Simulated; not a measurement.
# What other settings do to the phonons of (KCl)2(NaI)2 [001] superlattice, started as rocksalt type

Aim: a phonon run on (KCl)2(NaI)2 [001] superlattice, started as rocksalt type at the usual settings, then tests of other inputs against it.

Calculated with an electronic-structure code; DFT PBEsol, scalar-relativistic, plane waves, PAW.

The structure was built from a prototype and need not be the compound's stable phase.

**1. Set-up**

Symmetry: P4/nmm, No. 129, tetragonal system. Conventional cell: a = 4.466 Å, b = 4.466 Å, c = 12.686 Å, α = 90.00°, β = 90.00°, γ = 90.00°. Nearest to Cl lie 1 Na at 2.92 Å and 5 K at 3.12 to 3.16 Å. Nearest to I lie 5 Na at 3.17 to 3.29 Å and 1 K at 3.36 Å. K has 5 Cl at 3.12 to 3.16 Å and 1 I at 3.36 Å nearest. Nearest to Na lie 1 Cl at 2.92 Å and 5 I at 3.17 to 3.29 Å. Farther neighbours and most contacts between anions are not listed.

Coordinates:

```cif
data_structure
_symmetry_space_group_name_H-M 'P 1'
_symmetry_Int_Tables_number 1
_cell_length_a 4.4656
_cell_length_b 4.4656
_cell_length_c 12.6860
_cell_angle_alpha 90.000
_cell_angle_beta 90.000
_cell_angle_gamma 90.000
_cell_volume 252.98
loop_
_atom_site_label
_atom_site_type_symbol
_atom_site_fract_x
_atom_site_fract_y
_atom_site_fract_z
_atom_site_occupancy
Cl1 Cl 0.50000 0.50000 0.99639 1
Cl2 Cl 0.00000 0.00000 0.25361 1
I3 I 0.50000 0.50000 0.50682 1
I4 I 0.00000 0.00000 0.74318 1
K5 K 0.00000 0.00000 0.00793 1
K6 K 0.50000 0.50000 0.24207 1
Na7 Na 0.00000 0.00000 0.48363 1
Na8 Na 0.50000 0.50000 0.76637 1
```

**2. Zone-centre response**

The cell comes from relaxations at this level that are not shown. The zone centre is the only wavevector solved here; it holds the modes that light can see, as far as symmetry allows. The response to a homogeneous field gives the Born charges and the dielectric tensor, and its change with displacement the Raman tensors.

File input.yaml:

```yaml
crystal:
  lattice:
    - [3.157659087, 3.157659087, 0.0]
    - [-3.157659087, 3.157659087, 0.0]
    - [0.0, 0.0, 12.6859791496]
  atoms:
    - { symbol: Cl, position: [0.5, 0.5, -0.0036054351] }
    - { symbol: Cl, position: [1.0, 0.0, 0.2536054351] }
    - { symbol: I, position: [0.5, 0.5, 0.5068231555] }
    - { symbol: I, position: [1.0, 0.0, 0.7431768445] }
    - { symbol: K, position: [0.0, 0.0, 0.007932167] }
    - { symbol: K, position: [0.5, 0.5, 0.242067833] }
    - { symbol: Na, position: [0.0, 0.0, 0.4836334183] }
    - { symbol: Na, position: [0.5, 0.5, 0.7663665817] }
kpoints:
  mp_grid: { grid: [4, 4, 2] }
hamiltonian:
  xc: pbesol
scf:
  occupations: { method: fixed }
output:
  eigenvalues: true
phonons:
  method: dfpt
  dielectric: true
  rigid_motions: translations
  raman: true
```

Started as:

```bash
$ dft run input.yaml --threads 8 --pin off --max-ram 14336MiB --backend cpu --events-out ev --progress --plain --runs-dir out
```

Numbers of over 12 decimals in the logs are rounded to 6 here.

The program printed:

```text
Engine: dft, aarch64-unknown-linux-gnu
Pseudopotentials: kind: paw
Pseudopotential: Cl, paw, valence charge 7, recommended cutoff 420 eV (normal), Cl.paw
Pseudopotential: I, paw, valence charge 17, recommended cutoff 420 eV (normal), I.paw
Pseudopotential: K, paw, valence charge 9, recommended cutoff 420 eV (normal), K.paw
Pseudopotential: Na, paw, valence charge 9, recommended cutoff 420 eV (normal), Na.paw
Functional definition: PBEsol
  exchange = pbesol_x
  correlation = pbesol_c
Crystal: 8 atoms, lattice volume = 252.979 Å³
Basis set: ecut = 420 eV, 4971 PW (Γ), exchange–correlation on 60×60×192 points (8 copies of the dense FFT grid, shifted against one another)
Bands: 51, of which v1, the nominal top of the filled ones, is band 42 counted from 1 (41 counted from 0)
Symmetry: 16 space group operations
k-points: 14 of 32 (irreducible under 2 space group operations, time reversal used)
Non-local potential: Cl, projectors of the file, l = 0: 2, l = 1: 2, l = 2: 2
Non-local potential: I, projectors of the file, l = 0: 2, l = 1: 2, l = 2: 2, l = 3: 2
Non-local potential: K, projectors of the file, l = 0: 3, l = 1: 2, l = 2: 2
Non-local potential: Na, projectors of the file, l = 0: 3, l = 1: 2, l = 2: 1
PAW form: soft (Blöchl's): semilocal exchange-correlation on the pseudo side does not see the compensation charge
PAW frozen core: Cl, regenerated for the run's functional, and the local potential with it (the file was generated under x = pbe(κ = 0.804, μ = 0.219515), c = pbe(β = 0.066725))
PAW frozen core: I, regenerated for the run's functional, and the local potential with it (the file was generated under x = pbe(κ = 0.804, μ = 0.219515), c = pbe(β = 0.066725))
PAW frozen core: K, regenerated for the run's functional, and the local potential with it (the file was generated under x = pbe(κ = 0.804, μ = 0.219515), c = pbe(β = 0.066725))
PAW frozen core: Na, regenerated for the run's functional, and the local potential with it (the file was generated under x = pbe(κ = 0.804, μ = 0.219515), c = pbe(β = 0.066725))
PAW one-centre angular grid: Cl, 110 points (default); XC on 64 Gauss nodes
PAW one-centre angular grid: I, 590 points (default); XC on 64 Gauss nodes
PAW one-centre angular grid: K, 110 points (default); XC on 64 Gauss nodes
PAW one-centre angular grid: Na, 110 points (default); XC on 64 Gauss nodes
Initial density: superposition of atomic densities (neutral atoms: chi_scale 0, normalization atom), corrected by the library's trained network
Initial wavefunctions: pseudopotential atomic-orbital guess
Functional: x = pbesol(κ = 0.804, μ = 0.123457), c = pbesol(β = 0.046)
SCF iter   1: F=—  HF=-22982.773234 eV  |F-HF|=—  |Δ(HF+E_count)|=         —  Δρ=2.91e-3  dr2=2.93e-2  ethr=1.77e-3  ⟨swp⟩=5.9  Hψ=2499  notcnv=0  defer=76
preconditioner: auto → Resta (q_TF=auto, 2.270 Å⁻¹)  ε∞=2.5  [insulator: Δε(μ)=3.769 eV  Ē_g=12.543 eV  n_scr=56 (ndim 8)  ℏωp=15.5 eV  f_vac=0.084  ε∞_Penn≈2.5]
SCF iter   2: F=—  HF=-22982.760697 eV  |F-HF|=—  |Δ(HF+E_count)|=   1.25e-2  Δρ=1.13e-3  dr2=3.76e-3  ethr=3.49e-5  ⟨swp⟩=2.9  Hψ=1259  notcnv=0  defer=98
SCF iter   3: F=—  HF=-22982.759985 eV  |F-HF|=—  |Δ(HF+E_count)|=   7.12e-4  Δρ=3.39e-4  dr2=3.39e-4  ethr=4.47e-6  ⟨swp⟩=3.3  Hψ=1273  notcnv=0  defer=98
SCF iter   4: F=—  HF=-22982.760045 eV  |F-HF|=—  |Δ(HF+E_count)|=   6.01e-5  Δρ=1.02e-4  dr2=4.47e-5  ethr=4.04e-7  ⟨swp⟩=2.9  Hψ=1268  notcnv=0  defer=98
SCF iter   5: F=—  HF=-22982.760058 eV  |F-HF|=—  |Δ(HF+E_count)|=   1.31e-5  Δρ=2.97e-5  dr2=2.23e-6  ethr=5.32e-8  ⟨swp⟩=2.0  Hψ=879  notcnv=0  defer=97
SCF iter   6: F=—  HF=-22982.760004 eV  |F-HF|=—  |Δ(HF+E_count)|=   5.41e-5  Δρ=7.10e-6  dr2=1.48e-7  ethr=2.65e-9  ⟨swp⟩=2.9  Hψ=1244  notcnv=0  defer=96
SCF iter   7: F=—  HF=-22982.760004 eV  |F-HF|=—  |Δ(HF+E_count)|=   1.05e-7  Δρ=2.15e-6  dr2=1.44e-8  ethr=1.76e-10  ⟨swp⟩=2.0  Hψ=1243  notcnv=0  defer=97
SCF iter   8: F=—  HF=-22982.760004 eV  |F-HF|=—  |Δ(HF+E_count)|=   1.89e-8  Δρ=4.43e-7  dr2=8.85e-10  ethr=1.72e-11  ⟨swp⟩=2.0  Hψ=1243  notcnv=0  defer=97
SCF iter   9: F=-22982.760004 eV  HF=-22982.760004 eV  |F-HF|=3.27e-11  |Δ(HF+E_count)|=   1.60e-9  Δρ=1.40e-7  dr2=5.95e-11  ethr=1.00e-12  ⟨swp⟩=22.1  Hψ=5947  notcnv=0
SCF 1 converged in 9 iterations: F = -22982.760004 eV  dr2 = 5.95e-11
  greatest PAW one-centre occupation: 0.999 electrons in one spin orbital (limit 2), on the Na atom at site 7 (counted from 0), in its partial waves of l = 0
NSCF: frozen V_eff on 12 k-points
NSCF: frozen V_eff on 12 k-points
DFPT response loops at q = (0, 0, 0) (fractional): preconditioner auto → Resta (q_TF=auto, 2.270 Å⁻¹)  ε∞=4.0 (no band partly filled); β = 1.00, the filter's whole step (`scf.mixing.beta` (0.50) is not read by the response loops at its default; to damp them type it under 1.00, their step now; it binds the ground state too); Anderson in place of MSR1; while a model of the screening serves, it and β = 1 on shorter waves in the place of filter and β
DFPT response loops at Γ: preconditioner auto → Resta (q_TF=auto, 2.270 Å⁻¹)  ε∞=4.0 (no band partly filled); β = 1.00, the filter's whole step (`scf.mixing.beta` (0.50) is not read by the response loops at its default; to damp them type it under 1.00, their step now; it binds the ground state too); Broyden in place of MSR1
── the response to a field inside a basis, on 8×8×4 k-points: an SCF that follows is theirs, and a resumed run solves both again ──
Bands: 43, of which v1, the nominal top of the filled ones, is band 42 counted from 1 (41 counted from 0)
k-points: 20 of 256
Initial density: handed on by an earlier stage of this run
Initial wavefunctions: pseudopotential atomic-orbital guess (no wavefunctions were taken with the density)
Eigensolver: Dense (20 Hₖ)
SCF iter   1: F=—  HF=-22982.506865 eV  |F-HF|=—  |Δ(HF+E_count)|=         —  Δρ=3.82e-4  dr2=1.38e-4  ethr=1.00e-1
preconditioner: auto → Resta (q_TF=auto, 2.270 Å⁻¹)  ε∞=2.9  [insulator: Δε(μ)=3.955 eV  Ē_g=11.341 eV  n_scr=56 (ndim 8)  ℏωp=15.5 eV  f_vac=0.075  ε∞_Penn≈2.9]
SCF iter   2: F=—  HF=-22982.506913 eV  |F-HF|=—  |Δ(HF+E_count)|=   4.82e-5  Δρ=1.99e-4  dr2=4.66e-5  ethr=1.64e-7
SCF iter   3: F=—  HF=-22982.506939 eV  |F-HF|=—  |Δ(HF+E_count)|=   2.58e-5  Δρ=2.18e-5  dr2=9.43e-7  ethr=5.55e-8
SCF iter   4: F=—  HF=-22982.506939 eV  |F-HF|=—  |Δ(HF+E_count)|=   5.22e-7  Δρ=5.51e-6  dr2=8.88e-8  ethr=1.12e-9
SCF iter   5: F=—  HF=-22982.506940 eV  |F-HF|=—  |Δ(HF+E_count)|=   1.18e-7  Δρ=1.14e-6  dr2=3.64e-9  ethr=1.06e-10
SCF iter   6: F=—  HF=-22982.506940 eV  |F-HF|=—  |Δ(HF+E_count)|=   7.77e-9  Δρ=3.38e-7  dr2=3.93e-10  ethr=4.33e-12
[...]
ASR residual per site (eV/Å²): 1.21e-4 1.21e-4 1.63e-4 1.63e-4 6.17e-5 6.17e-5 1.67e-4 1.67e-4
  Γ frequencies (cm⁻¹): 0.00 0.00 0.00 33.33 33.33 35.56 35.56 52.53 52.53 65.23 90.65 99.39 109.35 126.07 126.07 128.21 128.21 131.90 131.90 132.69 132.69 136.01 150.57 155.75
  ε∞ (high-frequency dielectric tensor):
        2.941928    -0.000000     0.000000
       -0.000000     2.941928     0.000000
        0.000000     0.000000     2.850015
  ε⁰ (static dielectric tensor: ions relaxed, cell fixed):
        6.395223     0.000000    -0.000000
        0.000000     6.395223     0.000000
       -0.000000     0.000000     6.752399
  ε⁰ − ε∞ (ionic part):
        3.453295     0.000000    -0.000000
        0.000000     3.453295     0.000000
       -0.000000     0.000000     3.902383
  softest optical mode at Γ: 33.33 cm⁻¹; the repairs (sum rule, projections) moved no ω² at Γ by more than (2.63 cm⁻¹)²
  Born effective charges Z* (e; rows j = field, columns β = displacement):
    site 0:
        -1.14775    0.00000   -0.00000
         0.00000   -1.14775   -0.00000
        -0.00000    0.00000   -1.34614
    site 1:
        -1.14775   -0.00000    0.00000
         0.00000   -1.14775   -0.00000
         0.00000    0.00000   -1.34614
    site 2:
        -1.15848   -0.00000    0.00000
        -0.00000   -1.15848    0.00000
         0.00000   -0.00000   -0.93433
    site 3:
        -1.15848   -0.00000    0.00000
        -0.00000   -1.15848   -0.00000
        -0.00000    0.00000   -0.93433
    site 4:
         1.10600   -0.00000    0.00000
        -0.00000    1.10600   -0.00000
         0.00000    0.00000    1.27437
    site 5:
         1.10600   -0.00000    0.00000
        -0.00000    1.10600   -0.00000
        -0.00000    0.00000    1.27437
    site 6:
         1.20022    0.00000    0.00000
        -0.00000    1.20022   -0.00000
        -0.00000    0.00000    1.00610
    site 7:
         1.20022    0.00000    0.00000
        -0.00000    1.20022    0.00000
        -0.00000    0.00000    1.00610
  Z* charge neutrality: 2.361e-2 e pre-enforcement
  solved inside a basis spanned on kpoints, on 8×8×4 k-points: ε∞ is read to err by 1.4e-2, Z* by 2.2e-2 e (field_mesh: kpoints solves on kpoints); Z* is corrected for what the basis lacks
  Raman tensors (in the event stream and the table raman_tensors.tsv): an entry may err by 1.4e-1 Å², one of the second-order susceptibility by 5.6e-19 pm/V (basis, points and sum rule); their sum over the sites missed zero by 1.110e-16 Å² ahead of its enforcement
  optical modes at Γ without the LO–TO term, one row a degenerate level:
      ω (cm⁻¹)  modes    IR ((D/Å)²/amu)  static Raman (Å⁴/amu)  depolarisation
         33.33      2             0.0000                 0.4951           0.750
         35.56      2             0.0542                 0.0000               —
         52.53      2             0.0000                 0.0173           0.750
         65.23      1             0.0000                 0.9304           0.223
         90.65      1             0.0451                 0.0000               —
         99.39      1             0.0000                 1.9391           0.024
        109.35      1             4.3900                 0.0000               —
        126.07      2             5.1332                 0.0000               —
        128.21      2             0.0000                 0.0601           0.750
        131.90      2             7.8875                 0.0000               —
        132.69      2             0.0000                 0.2158           0.750
        136.01      1             0.0000                 0.0921           0.159
        150.57      1             0.0000                 3.0966           0.001
        155.75      1             2.1891                 0.0000               —
  optical modes at Γ + LO–TO along q̂ = [1.0000, 0.0000, 0.0000]:
      ω (cm⁻¹)  modes    IR ((D/Å)²/amu)  static Raman (Å⁴/amu)  depolarisation
         33.33      2             0.0000                 0.4951           0.750
         35.56      1             0.0271                 0.0000               —
         36.05      1             0.0056                 0.0000               —
         52.53      2             0.0000                 0.0173           0.750
         65.23      1             0.0000                 0.9304           0.223
         90.65      1             0.0451                 0.0000               —
         99.39      1             0.0000                 1.9391           0.024
        109.35      1             4.3900                 0.0000               —
        126.07      1             2.5666                 0.0000               —
        128.21      2             0.0000                 0.0601           0.750
        128.29      1             0.0097                 0.0000               —
        131.90      1             3.9438                 0.0000               —
        132.69      2             0.0000                 0.2158           0.750
        136.01      1             0.0000                 0.0921           0.159
        150.57      1             0.0000                 3.0966           0.001
        155.75      1             2.1891                 0.0000               —
        188.50      1             6.5221                 0.0000               —
  optical modes at Γ + LO–TO along q̂ = [0.0000, 1.0000, 0.0000]:
      ω (cm⁻¹)  modes    IR ((D/Å)²/amu)  static Raman (Å⁴/amu)  depolarisation
         33.33      2             0.0000                 0.4951           0.750
         35.56      1             0.0271                 0.0000               —
         36.05      1             0.0056                 0.0000               —
         52.53      2             0.0000                 0.0173           0.750
         65.23      1             0.0000                 0.9304           0.223
         90.65      1             0.0451                 0.0000               —
         99.39      1             0.0000                 1.9391           0.024
        109.35      1             4.3900                 0.0000               —
        126.07      1             2.5666                 0.0000               —
        128.21      2             0.0000                 0.0601           0.750
        128.29      1             0.0097                 0.0000               —
        131.90      1             3.9438                 0.0000               —
        132.69      2             0.0000                 0.2158           0.750
        136.01      1             0.0000                 0.0921           0.159
        150.57      1             0.0000                 3.0966           0.001
        155.75      1             2.1891                 0.0000               —
        188.50      1             6.5221                 0.0000               —
  optical modes at Γ + LO–TO along q̂ = [0.0000, 0.0000, 1.0000]:
      ω (cm⁻¹)  modes    IR ((D/Å)²/amu)  static Raman (Å⁴/amu)  depolarisation
         33.33      2             0.0000                 0.4951           0.750
         35.56      2             0.0542                 0.0000               —
         52.53      2             0.0000                 0.0173           0.750
         65.23      1             0.0000                 0.9304           0.223
         90.80      1             0.0019                 0.0000               —
         99.39      1             0.0000                 1.9391           0.024
        126.07      2             5.1332                 0.0000               —
        128.21      2             0.0000                 0.0601           0.750
        131.90      2             7.8875                 0.0000               —
        132.69      2             0.0000                 0.2158           0.750
        135.09      1             0.6645                 0.0000               —
        136.01      1             0.0000                 0.0921           0.159
        150.57      1             0.0000                 3.0966           0.001
        193.74      1             5.9578                 0.0000               —
[key lines of the parts left out:]
SCF converged after 9 iterations
Free energy (F): -22982.760004 eV
Fermi energy:    2.724147 eV
```

Elapsed: 3.9 min, on 8 threads of Arm Neoverse V2, shared host; peak memory 3.7 GiB.

A gap read on the k-mesh alone can miss the band edges.

Numbers from this step:

```yaml
gap_on_the_k_mesh: 3.699 eV
volume_per_atom: 31.62 Å³
sum_rule_residual_before_enforcement: 1.67e-4 eV/Å²
miss_of_the_charge_sum_rule: 0.02361 e
estimated_error_of_the_dielectric_tensor: 0.01448
estimated_error_of_the_born_charges: 0.02220 e
point_group: 4/mmm
highest_optical_mode_at_the_zone_centre_no_lo_to_term: 155.8 cm⁻¹
lowest_optical_zone_centre_mode: 33.33 cm⁻¹
mean_high_frequency_dielectric_constant: 2.911
largest_born_charge_third_of_the_trace: -1.214 e
mean_static_dielectric_constant: 6.514
top_of_the_zone_centre_spectrum_with_the_field: 193.7 cm⁻¹
```

Without the LO-TO term. Patterns of degenerate modes are one choice out of their space. Modes at Γ, with each element's share of the kinetic energy:

```csv
mode,frequency (cm⁻¹),symmetry,Cl %,I %,K %,Na %
1,0.0,acoustic,16,57,17,10
2,0.0,acoustic,16,57,17,10
3,0.0,acoustic,16,57,17,10
4,33.3,Eg,6,75,5,14
5,33.3,Eg,6,75,5,14
6,35.6,Eu,27,31,39,3
7,35.6,Eu,27,31,39,3
8,52.5,Eg,39,10,50,1
9,52.5,Eg,39,10,50,1
10,65.2,A1g,0,91,9,0
11,90.7,A2u,43,31,23,2
12,99.4,A1g,31,0,0,68
13,109.3,A2u,6,12,3,78
14,126.1,Eu,56,0,43,1
15,126.1,Eu,56,0,43,1
16,128.2,Eg,54,0,45,1
17,128.2,Eg,54,0,45,1
18,131.9,Eu,1,13,0,86
19,131.9,Eu,1,13,0,86
20,132.7,Eg,1,14,0,85
21,132.7,Eg,1,14,0,85
22,136.0,A1g,40,5,41,14
23,150.6,A1g,28,5,50,17
24,155.8,A2u,35,0,56,10
```

Displacements in mode 5 (33.3 cm⁻¹), the largest set to 1:
```
Cl1 -0.09  0.52  0.00
Cl2  0.09 -0.52  0.00
I3   0.18 -1.00  0.00
I4  -0.18  1.00  0.00
K5  -0.08  0.47  0.00
K6   0.08 -0.47  0.00
Na7  0.18 -1.00  0.00
Na8 -0.18  1.00  0.00
```

Displacements in mode 20 (132.7 cm⁻¹), the largest set to 1:
```
Cl1  0.00 -0.10  0.00
Cl2  0.00  0.10  0.00
I3   0.01  0.17  0.00
I4  -0.01 -0.17  0.00
K5   0.00  0.03  0.00
K6   0.00 -0.03  0.00
Na7 -0.04 -1.00  0.00
Na8  0.04  1.00  0.00
```

Before it was imposed, the acoustic sum rule was missed by 1.7e-4 eV/Å² and the charge sum rule by 0.024 e. Small misses are needed for a sound result but don't prove that mesh and cutoff are converged. The lowest optical mode is real, 33.3 cm⁻¹.

The log warns of the k mesh: “the force constants stand on the 4×4×2 k-mesh, whose period is 11.50 times the interband length at k = (0.0000, 0.0000, 0.0000), direct gap 3.699 eV, under 14: take them and everything formed from them as unconverged”.

(Part 1 of 2 ends here.)

[Logs are printed without paths, hosts, clocks, repeated set-up lines and the standing remarks that a program may print on its own settings, such as how far it seeks lower states.]

[Hosts, paths, dates, database ids (printed as entryN), source tags and the programs' standing remarks are cut or masked in the printed files.]
